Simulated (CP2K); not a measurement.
Two runs for the O K edge of oxalic acid. Run A: CP2K XAS_TDP, all-electron GAPW, PBEh(45%), aug-cc-pVDZ, TDA, no relativity. Run B differs in one setting.

First lines with a strength over 0.0015. A:

```tsv
atom	energy (eV)	states	strength, one atom
O1 (bonded to C and H), 2 alike	529.75	1	0.0139
	531.69	1	0.0214
	533.99	1	0.0045
	534.13	1	0.0198
	534.41	1	0.0071
O3 (bonded to C), 2 alike	526.74	1	0.0386
	531.83	1	0.0027
	532.99	1	0.0048
	533.86	1	0.0032
	534.58	1	0.0034
```

B:

```tsv
atom	energy (eV)	states	strength, one atom
O1 (bonded to C and H), 2 alike	530.70	1	0.0138
	532.64	1	0.0214
	534.94	1	0.0041
	535.08	1	0.0201
	535.35	1	0.0071
O3 (bonded to C), 2 alike	527.69	1	0.0385
	532.78	1	0.0027
	533.93	1	0.0048
	534.80	1	0.0032
	535.52	1	0.0034
```

Question: Which was it: GW2X switched on, the functional, the basis, scalar relativity switched on?

Scalar relativity switched on. Relativity shifts all lines of an element by nearly the same amount and keeps their strengths. Against PBEh(45%) in aug-cc-pVDZ, the leading lines move by +0.95 eV (O1, to 530.70) and +0.95 eV (O3, to 527.69).

What the underlying runs cost (CP2K, core-level spectrum, PBEh(45%), all-electron, C2H2O4, 8 atoms, basis aug-cc-pVDZ): 2 runs, 37 to 38 s each, on 4 threads of Arm Neoverse V1, shared host.

[Banner, clock and machine lines of the logs are left out without a mark of their own.]

[Logs are printed without paths, hosts, clocks, repeated set-up lines and the standing remarks that a program may print on its own settings, such as how far it seeks lower states.]

[Hosts, paths, dates, database ids (printed as entryN), source tags and the programs' standing remarks are cut or masked in the printed files.]
